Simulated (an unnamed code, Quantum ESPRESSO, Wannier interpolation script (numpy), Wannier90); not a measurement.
# free-standing square Re monolayer, spacing 2.74 A: anomalous Hall and Nernst conductivities from Wannier functions, part 2 of 4

Wanted: a Wannier model of free-standing square Re monolayer, spacing 2.74 A with spin–orbit coupling, checked against the run, and its Hall response.

Quantum ESPRESSO and Wannier90; PBE, plane waves, spinors with spin–orbit coupling; Wannier interpolation.

So far. Step 2 (The state with spin–orbit coupling): The run ends ferromagnetic, in the typed pattern.

## 7. Check of the interpolation

Level of this step: PBE plane-wave DFT on spinors with spin-orbit coupling, PseudoDojo norm-conserving fully relativistic potentials; Wannier interpolation (Wannier90).

Before any sum the model is held against the path.

File w.win:

```
(the same file with)
geninterp = true
```

The run is started by

```
$ OMP_NUM_THREADS=1 postw90.x w > geninterp.out
```

Output:

```text
[excerpt: banners, tables of k-points and intermediate centres left out]
                                    SYSTEM
                                    ------
                              Lattice Vectors (Ang)
                    a_1     2.740000   0.000000   0.000000
                    a_2     0.000000   2.740000   0.000000
                    a_3     0.000000   0.000000  14.000000
                   Unit Cell Volume:     105.10640  (Ang^3)
                        Reciprocal-Space Vectors (Ang^-1)
                    b_1     2.293133   0.000000   0.000000
                    b_2     0.000000   2.293133   0.000000
                    b_3     0.000000   0.000000   0.448799
 *----------------------------------------------------------------------------*
 |   Site       Fractional Coordinate          Cartesian Coordinate (Ang)     |
 +----------------------------------------------------------------------------+
 | re   1   0.00000   0.00000   0.50000   |    0.00000   0.00000   7.00000    |
 *----------------------------------------------------------------------------*
 *-------------------------------- POSTW90 -----------------------------------*
 |  Number of Wannier Functions               :                18             |
 |  Number of electrons per state             :                 1             |
 |  Scissor shift applied to conduction bands :             0.000             |
 |  Number of valence bands                   :       not defined             |
 |  Fermi energy (eV)                         :             0.000             |
 |  Output verbosity (1=low, 5=high)          :                 1             |
 |  Timing Level (1=low, 5=high)              :                 1             |
 |  Optimisation (0=memory, 3=speed)          :                 3             |
[... cut ...]
 *----------------------------------------------------------------------------*
 *----------------------------------------------------------------------------*
 *------------------------Generic Band Interpolation--------------------------*
 |  Compute Properties at given k-points      :                 T             |
 |  Calculate band gradients                  :                 F             |
 |  Write data into a single file             :                 T             |
 *----------------------------------------------------------------------------*
 *---------------------------------- K-MESH ----------------------------------*
 +----------------------------------------------------------------------------+
 |                    Distance to Nearest-Neighbour Shells                    |
 |                    ------------------------------------                    |
 |          Shell             Distance (Ang^-1)          Multiplicity         |
 |          -----             -----------------          ------------         |
 +----------------------------------------------------------------------------+
 | The b-vectors are chosen automatically                                     |
 | The following shells are used:                       1,  2                 |
 +----------------------------------------------------------------------------+
 |                        Shell   # Nearest-Neighbours                        |
 |                        -----   --------------------                        |
 |                          1               2                                 |
 |                          2               4                                 |
 +----------------------------------------------------------------------------+
 | Completeness relation is fully satisfied [Eq. (B1), PRB 56, 12847 (1997)]  |
 +----------------------------------------------------------------------------+
 |                  b_k Vectors (Ang^-1) and Weights (Ang^2)                  |
 |                  ----------------------------------------                  |
 |            No.         b_k(x)      b_k(y)      b_k(z)        w_b           |
 |            ---        --------------------------------     --------        |
 +----------------------------------------------------------------------------+
 |                           b_k Directions (Ang^-1)                          |
 |                           -----------------------                          |
 |            No.           x           y           z                         |
 |            ---        --------------------------------                     |
 +----------------------------------------------------------------------------+
 Reading restart information from file w.chk :
 written on   at 19:51:28 ... done
 *---------------------------------------------------------------------------*
 |                      Generic Band Interpolation routines                  |
 *---------------------------------------------------------------------------*
 |                                All done.                                  |
 *---------------------------------------------------------------------------*
 All done: postw90 exiting
```

On 1 MPI rank of Arm Neoverse N1, shared host.

Wannier model against the run's bands. Electronic bands along the path, in eV, zero at the Fermi level; # counts the bands kept:

```
  point     #3     #4     #5     #6     #7     #8    #9   #10
      Γ  -3.58  -3.39  -1.91  -0.77   0.82   1.27  1.34  1.59
halfway  -2.08  -1.85  -1.46  -1.35  -0.68  -0.03  1.54  1.54
      X  -2.53  -2.16  -0.61   0.47   0.65   0.76  1.45  1.58
halfway  -2.09  -1.65  -0.70  -0.54  -0.21  -0.18  0.48  1.26
      M  -1.76  -1.39  -1.28  -0.87   0.40   1.76  4.99  5.26
halfway  -1.34  -1.11  -1.06  -0.91  -0.53  -0.22  0.43  0.49
      Γ  -3.58  -3.39  -1.91  -0.77   0.82   1.27  1.34  1.59
```

The same for DFT:

```
point     #3     #4     #5     #6    #7    #8    #9   #10
    Γ  -3.58  -3.39  -1.91  -0.77  0.82  1.27  1.34  1.59
    X  -2.59  -2.11  -0.60   0.47  0.65  0.75  1.35  1.46
    M  -1.75  -1.39  -1.27  -0.84  0.41  1.76  4.98  5.25
    Γ  -3.58  -3.39  -1.91  -0.77  0.82  1.27  1.34  1.59
```

Read from the output:

* miss along the path near the Fermi energy, r.m.s.: 0.0263 eV
* miss along the path near the Fermi energy, largest: 0.1105 eV

## 8. Hall conductivity by postw90

postw90 sums the same curvature point by point at zero temperature, here on a coarse mesh as a check of size and sign.

File w.win:

```
(the same file with)
berry = true
berry_task = ahc
berry_kmesh = 55 55 1
fermi_energy_min = -2.0885
fermi_energy_max = -0.0885
fermi_energy_step = 0.1
```

The run is started by

```
$ OMP_NUM_THREADS=1 mpirun -n 2 postw90.x w > ahc.out
```

Output:

```text
[excerpt: banners, tables of k-points and intermediate centres left out]
                                    SYSTEM
                                    ------
                              Lattice Vectors (Ang)
                    a_1     2.740000   0.000000   0.000000
                    a_2     0.000000   2.740000   0.000000
                    a_3     0.000000   0.000000  14.000000
                   Unit Cell Volume:     105.10640  (Ang^3)
                        Reciprocal-Space Vectors (Ang^-1)
                    b_1     2.293133   0.000000   0.000000
                    b_2     0.000000   2.293133   0.000000
                    b_3     0.000000   0.000000   0.448799
 *----------------------------------------------------------------------------*
 |   Site       Fractional Coordinate          Cartesian Coordinate (Ang)     |
 +----------------------------------------------------------------------------+
 | re   1   0.00000   0.00000   0.50000   |    0.00000   0.00000   7.00000    |
 *----------------------------------------------------------------------------*
 *-------------------------------- POSTW90 -----------------------------------*
 |  Number of Wannier Functions               :                18             |
 |  Number of electrons per state             :                 1             |
 |  Scissor shift applied to conduction bands :             0.000             |
 |  Number of valence bands                   :       not defined             |
 |  Fermi energy     :      21 steps from   -2.088 to   -0.088 eV             |
 |  Output verbosity (1=low, 5=high)          :                 1             |
 |  Timing Level (1=low, 5=high)              :                 1             |
 |  Optimisation (0=memory, 3=speed)          :                 3             |
[... cut ...]
 ==========     4.2934    10.7032    -1.8940
 Fermi energy (ev):   -1.0885
  Points triggering refinement:    8( 0.26%)
 AHC (S/cm)       x          y          z
 ==========     1.6626     9.1439  -115.8156
 Fermi energy (ev):   -0.9885
  Points triggering refinement:   16( 0.53%)
 AHC (S/cm)       x          y          z
 ==========    -1.5869     5.6689  -369.5736
 Fermi energy (ev):   -0.8885
  Points triggering refinement:   27( 0.89%)
 AHC (S/cm)       x          y          z
 ==========     2.5158    13.0403  -404.9823
 Fermi energy (ev):   -0.7885
  Points triggering refinement:   35( 1.16%)
 AHC (S/cm)       x          y          z
 ==========    -9.5567    -3.3974  -446.7032
 Fermi energy (ev):   -0.6885
  Points triggering refinement:    0( 0.00%)
 AHC (S/cm)       x          y          z
 ==========    -6.5332     0.8582  -286.4275
 Fermi energy (ev):   -0.5885
  Points triggering refinement:    4( 0.13%)
 AHC (S/cm)       x          y          z
 ==========    -1.5846     2.9413  -434.6771
 Fermi energy (ev):   -0.4885
  Points triggering refinement:   16( 0.53%)
 AHC (S/cm)       x          y          z
 ==========     8.6694    11.4634  -363.6681
 Fermi energy (ev):   -0.3885
  Points triggering refinement:   24( 0.79%)
 AHC (S/cm)       x          y          z
 ==========    12.6808    15.6988  -246.7279
 Fermi energy (ev):   -0.2885
  Points triggering refinement:    4( 0.13%)
 AHC (S/cm)       x          y          z
 ==========    16.2552    16.6793  -262.8422
 Fermi energy (ev):   -0.1885
  Points triggering refinement:    8( 0.26%)
 AHC (S/cm)       x          y          z
 ==========    12.0984    11.5434   196.7959
 Fermi energy (ev):   -0.0885
  Points triggering refinement:    4( 0.13%)
 AHC (S/cm)       x          y          z
 ==========    12.3958    10.6939   130.0191
 All done: postw90 exiting
```

Hardware: 2 MPI ranks.

T = 0 K, mesh [55, 55, 1]. Table of anomalous Hall conductivity, xy by shift of the Fermi energy, zero at the Fermi energy typed for the model:

```
shift of the Fermi energy (eV)  anomalous Hall conductivity, xy (e²/h)
                        -1.000                                  -0.044
                        -0.900                                  -0.188
                        -0.800                                  -0.288
                        -0.700                                  -0.574
                        -0.600                                   -1.31
                        -0.500                                   -1.40
                        -0.400                                   -0.04
                        -0.300                                   0.133
                        -0.200                                   0.341
                        -0.100                                  -0.007
                         0.000                                  -0.418
                         0.100                                   -1.34
                         0.200                                   -1.46
                         0.300                                   -1.61
                         0.400                                   -1.03
                         0.500                                   -1.57
                         0.600                                   -1.31
                         0.700                                  -0.892
                         0.800                                   -0.95
                         0.900                                   0.711
                         1.000                                    0.47
```

The scan is centred on the Fermi energy typed for the model. At zero temperature and on this coarse mesh it is a rough check: at zero shift it gives -0.418 against -1.080 from the script's dense sum, whose Fermi energy is moved by +61 meV.

(Part 2 of 4 ends here.)

[Logs and program files are shortened in this print: banners, set-up blocks, solver, clock and traceback lines can be left out without a mark of their own.]

[Logs are printed without paths, hosts, clocks, repeated set-up lines and the standing remarks that a program may print on its own settings, such as how far it seeks lower states.]

[Hosts, paths, dates, database ids (printed as entryN), source tags and the programs' standing remarks are cut or masked in the printed files.]

[Where a cell is said to come from a database of computed structures, the database is the Materials Project.]

[Lattice constants of own cells that a recipe calls measured were typed without a cited source.]

[This study's Quantum ESPRESSO runs used version 7.5.]
